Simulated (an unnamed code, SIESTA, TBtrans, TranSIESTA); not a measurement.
# Rh(111) with the stacking steps - -: electron transport, part 2 of 4

Which level of theory is enough for the transmission of Rh(111) with the stacking steps - -? The current runs along the third cell vector; the first and last atoms are layers of the leads.

SIESTA 5.4.2, TranSIESTA 5.4.2, TBtrans 5.4.2 and the unnamed code; PBE, numerical atomic orbitals (DZP), PseudoDojo norm-conserving files converted to PSML; other levels are named step by step (the session's first sound run).

So far. Step 2 (Bulk run of the lead): SIESTA lists orbital radii in bohr. The longest on the lead's atoms, 7.30 bohr, is 3.86 Å, so two such orbitals overlap up to 7.72 Å; the nearest atoms of layers two apart are 8.98 Å apart. The projectors of the pseudopotentials let the Hamiltonian reach a little farther than the overlap. Step 3 (Self-consistent junction, 0 V, case PBE, DZP): The open region is not held to a fixed charge; it ends 8.2e-5 electron under neutrality, which is small.

### Step 4. T(E) at 0 V, case PBE, DZP

This step: PBE, numerical atomic orbitals (DZP), PseudoDojo norm-conserving files converted to PSML; open system by non-equilibrium Green functions (TBtrans 5.4.2).

T(E) comes from the Green function of the saved Hamiltonian with both leads attached, energy by energy.

TBT.fdf

```
TS.Voltage 0 eV
%block TBT.k
  18 0 0 0.0
  0 18 0 0.0
  0 0 1 0.0
%endblock TBT.k
%block TBT.Contour.line
  from -1.02 eV to 1.02 eV
  delta 0.04 eV
  method mid-rule
%endblock TBT.Contour.line
TBT.T.Bulk true
TBT.DOS.Gf true
TBT.T.Eig 0
TBT.Elecs.Eta 0.0001 eV
%include DEV.fdf
```

On the command line:

```bash
> OMP_NUM_THREADS=1 mpirun -n 4 tbtrans TBT.fdf > dzp.tbt0.out
```

Numbers of over 12 decimals in the logs are rounded to 6 here.

The program printed:

```text
[set-up: chosen lines alone; mixer, timer, moment and ruler lines and repeats of a warning are left out throughout]
                           *  WELCOME TO TBtrans  *
reinit: Reading from file TBT.fdf
reinit: System Label: DEV
tbt: Number of transport k-points = 164
tbt: Electronic temperature (reference)             =  300.0000 K
tbt: No applied bias
tbt:           >> Electrodes <<
tbt: >> Left
tbt:   Chemical shift                               =    0.000000 eV
tbt:   Electronic temperature                       =  300.000000 K
tbt:   Electrode self-energy imaginary Eta          =  0.1000E-03 eV
tbt: >> Right
tbt:   Chemical shift                               =    0.000000 eV
tbt:   Electronic temperature                       =  300.000000 K
tbt:   Electrode self-energy imaginary Eta          =  0.1000E-03 eV
ts:              >> TBtrans contour <<
 Left principal cell is perfect!
 Right principal cell is perfect!
Region (10): [A]-device
  [ 4 -- 13 ]
  [ 1 -- 3 ]
  [ 4 -- 6 ]
  [ 14 -- 16 ]
  [ 11 -- 13 ]
Region (5): [TRI] device region
tbt: Estimated file size of DEV.TBT.nc: 9.805 MB
[...]
Currents (ensure entire Fermi function window):
Left -> Right, V [V] / I [A]:  0.00000     V /  0.00000     A
Left -> Right, V [V] / P [W]:  0.00000     V /  0.00000     W
```

This step gave:

```
transmission at the Fermi level : 1.546
open channels of the lead       : 1.777
conductance                     : 1.574 G₀
conductance per area            : 1.92e15 S/m²
```

One spin. Table of transmission by energy, zero at the Fermi level:

| energy (eV) | transmission |
| --- | --- |
| -1.000 | 1.36 |
| -0.920 | 1.42 |
| -0.800 | 1.31 |
| -0.720 | 1.30 |
| -0.600 | 1.32 |
| -0.520 | 1.42 |
| -0.440 | 1.49 |
| -0.320 | 1.45 |
| -0.240 | 1.46 |
| -0.160 | 1.45 |
| -0.040 | 1.55 |
| 0.000 | 1.55 |
| 0.040 | 1.61 |
| 0.120 | 1.72 |
| 0.160 | 1.68 |
| 0.240 | 1.57 |
| 0.320 | 1.53 |
| 0.440 | 1.22 |
| 0.520 | 0.995 |
| 0.600 | 0.853 |
| 0.720 | 0.667 |
| 0.800 | 0.545 |
| 0.920 | 0.479 |
| 1.000 | 0.534 |

At the mean Fermi level; k in fractions of b1, b2. Transmission by k, the first 40 of 164 rows:

| k1 | k2 | weight | t |
| --- | --- | --- | --- |
| -0.4444 | 3.46e-17 | 0.006173 | 2.855 |
| -0.3889 | -1.04e-17 | 0.006173 | 1.924 |
| -0.3333 | -5.46e-19 | 0.006173 | 1.187 |
| -0.2778 | 7.43e-18 | 0.006173 | 1.958 |
| -0.2222 | 1.73e-17 | 0.006173 | 1.978 |
| -0.1667 | -2.73e-19 | 0.006173 | 1.97 |
| -0.1111 | 8.65e-18 | 0.006173 | 1.94 |
| -0.05556 | 4.33e-18 | 0.006173 | 1.918 |
| 0 | 0 | 0.003086 | 2.974 |
| 0.5 | -5.15e-18 | 0.003086 | 2.961 |
| -0.4444 | 0.05556 | 0.006173 | 1.919 |
| -0.3889 | 0.05556 | 0.006173 | 1.421 |
| -0.3333 | 0.05556 | 0.006173 | 2.908 |
| -0.2778 | 0.05556 | 0.006173 | 1.122 |
| -0.2222 | 0.05556 | 0.006173 | 1.929 |
| -0.1667 | 0.05556 | 0.006173 | 1.92 |
| -0.1111 | 0.05556 | 0.006173 | 1.894 |
| -0.05556 | 0.05556 | 0.006173 | 1.881 |
| 0 | 0.05556 | 0.006173 | 1.918 |
| 0.05556 | 0.05556 | 0.006173 | 1.918 |
| 0.1111 | 0.05556 | 0.006173 | 1.881 |
| 0.1667 | 0.05556 | 0.006173 | 1.894 |
| 0.2222 | 0.05556 | 0.006173 | 1.92 |
| 0.2778 | 0.05556 | 0.006173 | 1.929 |
| 0.3333 | 0.05556 | 0.006173 | 1.122 |
| 0.3889 | 0.05556 | 0.006173 | 2.908 |
| 0.4444 | 0.05556 | 0.006173 | 1.421 |
| 0.5 | 0.05556 | 0.006173 | 1.919 |
| -0.4444 | 0.1111 | 0.006173 | 0.9956 |
| -0.3889 | 0.1111 | 0.006173 | 1.136 |
| -0.3333 | 0.1111 | 0.006173 | 1.35 |
| -0.2778 | 0.1111 | 0.006173 | 1.936 |
| -0.2222 | 0.1111 | 0.006173 | 1.337 |
| -0.1667 | 0.1111 | 0.006173 | 1.805 |
| -0.1111 | 0.1111 | 0.006173 | 1.837 |
| -0.05556 | 0.1111 | 0.006173 | 1.894 |
| 0 | 0.1111 | 0.006173 | 1.94 |
| 0.05556 | 0.1111 | 0.006173 | 1.881 |
| 0.1111 | 0.1111 | 0.006173 | 1.94 |
| 0.1667 | 0.1111 | 0.006173 | 1.894 |

Mulliken DOS an atom, one spin over height of the atomic layer and energy from the Fermi level.

Ten even steps from '0' (0.17 states/eV) to '9' (1.33 states/eV), each cell a mean:
```
0000000000
1100010111
3210122333
3332333323
4567654445
7677766678
9887888999
8777777788
7676766667
5566655545
5555555445
4445444444
3434343334
3334332333
4434343444
4444444444
5555555444
6976796555
3333333333
3333333333
4333334445
5443445545
```
Columns: height of the atomic layer (Å) from 7.74 to 27.6; rows upwards: energy from the Fermi level (eV) from -1 to 1.

One spin. The open channels of the lead by energy, zero at the Fermi level:

energy (eV), open channels of the lead and a bar from the least value:
```
   -1.000       1.88 ##########################
   -0.920       1.92 ###########################
   -0.800       1.72 #######################
   -0.720       1.68 ######################
   -0.600       1.74 ########################
   -0.520       1.78 ########################
   -0.440       1.85 ##########################
   -0.320       1.76 ########################
   -0.240       1.68 ######################
   -0.160       1.67 ######################
   -0.040       1.78 ########################
    0.000       1.78 ########################
    0.040       1.91 ###########################
    0.160       1.89 ###########################
    0.240       1.91 ###########################
    0.320       2.05 ##############################
    0.440       1.96 ############################
    0.520       1.54 ###################
    0.600       1.26 ##############
    0.720       0.97 ########
    0.800       0.95 #######
    0.920       0.58 
    1.000       0.62 #
```

One spin; device region. The density of states, device by energy, zero at the Fermi level; read off at these points:

| energy (eV) | density of states, device (states/eV) |
| --- | --- |
| -1.000 | 7.10 |
| -0.920 | 7.31 |
| -0.880 | 6.64 |
| -0.800 | 5.51 |
| -0.720 | 5.72 |
| -0.640 | 5.52 |
| -0.600 | 11.2 |
| -0.560 | 12.3 |
| -0.520 | 6.70 |
| -0.440 | 6.80 |
| -0.360 | 7.26 |
| -0.320 | 6.25 |
| -0.240 | 5.44 |
| -0.160 | 5.51 |
| -0.120 | 6.78 |
| -0.040 | 7.31 |
| 0.000 | 6.81 |
| 0.040 | 7.70 |
| 0.120 | 8.26 |
| 0.160 | 8.08 |
| 0.240 | 9.33 |
| 0.320 | 10.1 |
| 0.360 | 11.4 |
| 0.440 | 12.4 |
| 0.520 | 9.72 |
| 0.600 | 9.14 |
| 0.640 | 5.82 |
| 0.720 | 4.95 |
| 0.800 | 4.43 |
| 0.880 | 2.98 |
| 0.920 | 2.93 |
| 1.000 | 1.91 |

The conductance is 1.57 G0. By hand: With G0 = 2e²/h = 77.48 µS, G = 1.57 × 77.48 µS = 122 µS, a resistance of 8.20 kΩ a cell. Per area that is a resistance of 5.2e-4 Ω µm², or 0.0711 fΩ m² once the contact resistance of the lead's 1.822 channels (thermal mean) is taken off.

### Step 5. The same cell by plane waves

This step: PBE, plane waves with PAW; transmission by layers (unnamed code).

Plane waves have no basis tied to the atoms, so this run checks the orbital bases from outside. It uses PAW potentials and a periodic cell whose end atoms stand for the leads. Level: PBE, plane waves with PAW; transmission by layers.

input.yaml

```yaml
crystal:
  lattice:
    - [2.7082189719, 0.0, 0.0]
    - [1.354109486, 2.3453864287, 0.0]
    - [0.0, 0.0, 35.3800244959]
  atoms:
    - { symbol: Rh, position: [0.0, 0.0, 0.03125] }
    - { symbol: Rh, position: [0.333333333, 0.333333333, 0.09375] }
    - { symbol: Rh, position: [0.666666667, 0.666666667, 0.15625] }
    - { symbol: Rh, position: [0.0, 0.0, 0.21875] }
    - { symbol: Rh, position: [0.333333333, 0.333333333, 0.28125] }
    - { symbol: Rh, position: [0.666666667, 0.666666667, 0.34375] }
    - { symbol: Rh, position: [0.333333333, 0.333333333, 0.40625] }
    - { symbol: Rh, position: [0.0, 0.0, 0.46875] }
    - { symbol: Rh, position: [0.333333333, 0.333333333, 0.53125] }
    - { symbol: Rh, position: [0.666666667, 0.666666667, 0.59375] }
    - { symbol: Rh, position: [0.0, 0.0, 0.65625] }
    - { symbol: Rh, position: [0.333333333, 0.333333333, 0.71875] }
    - { symbol: Rh, position: [0.666666667, 0.666666667, 0.78125] }
    - { symbol: Rh, position: [0.0, 0.0, 0.84375] }
    - { symbol: Rh, position: [0.333333333, 0.333333333, 0.90625] }
    - { symbol: Rh, position: [0.666666667, 0.666666667, 0.96875] }
kpoints:
  mp_grid: { grid: [10, 10, 1] }
hamiltonian:
  xc: pbe
scf:
  occupations: { method: fermi_dirac, width: 0.05 }
output:
  transmission: { leads: [[0, 3]], e_range: [-1.0, 1.0], de: 0.04, kmesh: [18, 18] }
  write_potential: true
  write_density: true
  volumetric_format: npy
```

On the command line:

```bash
> dft run input.yaml --threads 4 --pin off --max-ram 16384MiB --backend cpu --events-out ev --progress --plain --runs-dir out
```

The program printed:

```text
Engine: dft, aarch64-unknown-linux-gnu
Pseudopotentials: kind: paw
Pseudopotential: Rh, paw, valence charge 17, recommended cutoff 420 eV (normal), Rh.paw
Functional definition: PBE
  parameter kappa = 0.804
  parameter beta = 0.066725
  exchange = pbe_x(kappa = kappa, mu = beta*pi^2/3)
  correlation = pbe_c(beta = beta)
Crystal: 16 atoms, lattice volume = 224.728 Å³
Basis set: ecut = 420 eV, 4457 PW (Γ)
Bands: 164, of which v1, the nominal top of the filled ones, is band 136 counted from 1 (135 counted from 0)
Symmetry: 12 space group operations
Space group: P-3m1 (ITA 164), of the structure as read, at distance tolerance 6.1e-5 Å
k-points: 14 of 100
Non-local potential: Rh, projectors of the file, l = 0: 3, l = 1: 2, l = 2: 2, l = 3: 1
PAW form: soft (Blöchl's): semilocal exchange-correlation on the pseudo side does not see the compensation charge
PAW one-centre angular grid: Rh, 590 points (default); XC on 64 Gauss nodes
Initial density: superposition of atomic densities (neutral atoms: chi_scale 0, normalization atom), corrected by the library's trained network
Initial wavefunctions: pseudopotential atomic-orbital guess
Functional: x = pbe(κ = 0.804, μ = 0.219515), c = pbe(β = 0.066725)
SCF iter   1: F=—  HF=-102446.347941 eV  |F-HF|=—  |Δ(HF+E_count)|=         —  Δρ=9.65e-3  dr2=1.19e1  ethr=1.77e-3  ⟨swp⟩=5.1  Hψ=6967  notcnv=0  defer=69
preconditioner: auto → Kerker (q_TF=auto, 2.817 Å⁻¹)  [metal: Δε(μ)=0.013 eV  Ē_g=6.341 eV  σ=0.050 eV  W_gap=0.07  n_scr=84 (ndim 8)  ℏωp=29.7 eV  f_vac=0.000  D(μ)=23.64/eV (n_scr^D=282)]
SCF iter   2: F=—  HF=-102446.343254 eV  |F-HF|=—  |Δ(HF+E_count)|=   4.69e-3  Δρ=4.51e-3  dr2=3.68e0  ethr=1.77e-3  ⟨swp⟩=1.1  Hψ=2649  notcnv=0  defer=67
SCF iter   3: F=—  HF=-102446.338734 eV  |F-HF|=—  |Δ(HF+E_count)|=   4.52e-3  Δρ=6.92e-4  dr2=2.05e-1  ethr=1.35e-3  ⟨swp⟩=1.0  Hψ=2193  notcnv=0  defer=86
SCF iter   4: F=—  HF=-102446.337879 eV  |F-HF|=—  |Δ(HF+E_count)|=   8.55e-4  Δρ=2.58e-4  dr2=1.42e-2  ethr=7.55e-5  ⟨swp⟩=1.0  Hψ=2193  notcnv=0  defer=101
SCF iter   5: F=—  HF=-102446.337828 eV  |F-HF|=—  |Δ(HF+E_count)|=   5.07e-5  Δρ=7.62e-5  dr2=2.83e-4  ethr=5.22e-6  ⟨swp⟩=1.0  Hψ=2193  notcnv=0  defer=101
SCF iter   6: F=—  HF=-102446.337816 eV  |F-HF|=—  |Δ(HF+E_count)|=   1.25e-5  Δρ=2.12e-5  dr2=8.16e-6  ethr=1.04e-7  ⟨swp⟩=1.0  Hψ=2193  notcnv=0  defer=101
SCF iter   7: F=—  HF=-102446.338225 eV  |F-HF|=—  |Δ(HF+E_count)|=   4.09e-4  Δρ=7.36e-6  dr2=1.75e-6  ethr=3.00e-9  ⟨swp⟩=1.1  Hψ=2220  notcnv=0  defer=101
SCF iter   8: F=—  HF=-102446.338225 eV  |F-HF|=—  |Δ(HF+E_count)|=   1.80e-9  Δρ=2.22e-6  dr2=2.37e-7  ethr=6.42e-10  ⟨swp⟩=1.0  Hψ=2193  notcnv=0  defer=101
SCF iter   9: F=-102446.338224 eV  HF=-102446.338225 eV  |F-HF|=5.11e-8  |Δ(HF+E_count)|=  3.78e-10  Δρ=8.01e-7  dr2=5.15e-8  ethr=3.68e-11  ⟨swp⟩=7.2  Hψ=3791  notcnv=0
SCF 1 converged in 9 iterations: F = -102446.338224 eV  dr2 = 5.15e-8
  greatest PAW one-centre occupation: 1.000 electrons in one spin orbital (limit 2), on the Rh atom at site 10 (counted from 0), in its partial waves of l = 0
transmission: 241 of 2405 steps passed
transmission: 481 of 2405 steps passed
[...]
transmission: 2405 of 2405 steps passed
SCF converged after 9 iterations
Free energy (F): -102446.338224 eV
Harris-Foulkes:  -102446.338225 eV  (|F-HF|=5.11e-8)
Internal energy: -102446.147367 eV  (E = F + TS)
E sigma→0 (E₀):  -102446.242796 eV
Entropy (-TS):   -0.190857 eV (-11.929 meV/atom)
Fermi energy:    21.816962 eV
--- Per-component energies (eV) ---
  E_band       = -1506.041989
  E_kinetic    = 9165.206449
  E_local      = -25431.979285  (includes V_loc(G=0)·N_el)
  E_nonlocal   = 5672.790967
  E_hartree    = 8939.262590
  E_xc         = -3548.278938
  E_vxc        = -4454.245792  (∫ρ·V_xc dr)
  E_paw        = -57389.799103  (= ΣΔE_a)
  E_vpaw       = -4336.354316  (= ΣTr[D̂ρ^β])
  E_aug_tail   = 0.013957  (compensation charges beyond the density's cutoff)
  E_ewald      = -39853.364005
  E_smearing   = -0.190857  (= −TS)
  E_closure    = -0.000000  (closes the sum)
  Σ components = -102446.338224   (vs F -102446.338224, Δ=0.00e0)
--- Band table (eV; the first three rows and the last of 14) ---
  k-point 0: bands = [... 132 lower, 20.7532, 20.7961, 20.7961, 20.8135, 20.8135, 20.8296, 20.8296, 20.9893, ... 24 higher]
  k-point 1: bands = [... 132 lower, 20.5620, 20.5967, 20.6807, 20.6990, 20.7138, 20.7726, 20.8847, 20.9308, ... 24 higher]
  k-point 2: bands = [... 132 lower, 20.3543, 20.4383, 20.5684, 20.6631, 20.6964, 20.8309, 20.9134, 21.0522, ... 24 higher]
  k-point 13: bands = [... 132 lower, 21.9036, 22.0220, 22.0367, 22.1145, 22.1464, 22.1512, 22.1580, 22.2015, ... 24 higher]
--- Transmission ---
  basis      : 55 plane waves across, 65 finite elements along
  points     : 37, standing for a mesh of 18 x 18
  energies   : 51 from -1.000000 to 1.000000 eV about the Fermi level, 0.040000 eV apart; the leads are filled to 0.000000 eV, and channels, transmission and decay are at 0.000000 eV
  crystal 0  : Rh3, at the sites [0, 3], period 6.6338 Å, over 33.17 Å; its Hamiltonian steps by up to 3.2 meV
    offset         : up to 0.0000 Å between an atom of the period and one for which it stands
    channels       : 1.740741e0 a spin
    conductance    : none, the energies end too early or step too widely for 300 K: set another output.transmission.e_range or a lower de, or, where they end at an eighth of basis.ecutwfc, a higher one
  junction   : crystal 0 to crystal 0, -2.91 to 25.84 Å
    transmission   : 1.479742e0 a spin
    conductance    : none, the energies end too early or step too widely for 300 K: set another output.transmission.e_range or a lower de, or, where they end at an eighth of basis.ecutwfc, a higher one
```

It took 1.9 min on 4 threads; peak memory 1.1 GiB; 3.9 min of CPU time.

In the SCF lines HF is the Harris–Foulkes energy and dr2 the Hartree energy of the density residual, in eV; the loop may stop once dr2 is under the threshold and the program's other checks hold. Hψ counts applications of the Hamiltonian.

Numbers from this step:

| Quantity | Value |
| --- | --- |
| free energy | -102446.3382 eV |
| transmission at the Fermi level | 1.480 |

One spin. Transmission against energy, zero at the Fermi level:

energy (eV), transmission and a bar from the least value:
```
   -1.000       1.35 #####################
   -0.960       1.39 ######################
   -0.920       1.35 #####################
   -0.800       1.28 ###################
   -0.720       1.28 ###################
   -0.600       1.28 ###################
   -0.520       1.39 ######################
   -0.440       1.46 ########################
   -0.320       1.43 #######################
   -0.240       1.43 #######################
   -0.160       1.42 #######################
   -0.040       1.50 #########################
    0.000       1.48 ########################
    0.040       1.58 ###########################
    0.120       1.70 ##############################
    0.160       1.68 #############################
    0.240       1.61 ############################
    0.320       1.56 ##########################
    0.440       1.27 ###################
    0.520       1.04 #############
    0.600       0.93 ##########
    0.720       0.70 ####
    0.800       0.57 #
    0.920       0.54 
    1.000       0.53
```

One spin. The open channels of the lead by energy, zero at the Fermi level:

| energy (eV) | open channels of the lead |
| --- | --- |
| -1.000 | 1.84 |
| -0.920 | 1.89 |
| -0.800 | 1.69 |
| -0.720 | 1.67 |
| -0.600 | 1.70 |
| -0.520 | 1.78 |
| -0.440 | 1.85 |
| -0.320 | 1.78 |
| -0.240 | 1.69 |
| -0.160 | 1.63 |
| -0.040 | 1.74 |
| 0.000 | 1.74 |
| 0.040 | 1.87 |
| 0.160 | 1.89 |
| 0.240 | 1.93 |
| 0.320 | 2.04 |
| 0.440 | 1.87 |
| 0.520 | 1.60 |
| 0.600 | 1.43 |
| 0.720 | 0.966 |
| 0.800 | 1.01 |
| 0.920 | 0.787 |
| 1.000 | 0.639 |

The transmission at the Fermi level is 1.48.

The transmission at the Fermi level comes to 1.48.

[end of part 2 of 4]

[Logs are printed without paths, hosts, clocks, repeated set-up lines and the standing remarks that a program may print on its own settings, such as how far it seeks lower states.]

[Hosts, paths, dates, database ids (printed as entryN), source tags and the programs' standing remarks are cut or masked in the printed files.]

[The hand estimate by Mott's formula is printed only where it lies within 25 % of the full integral.]
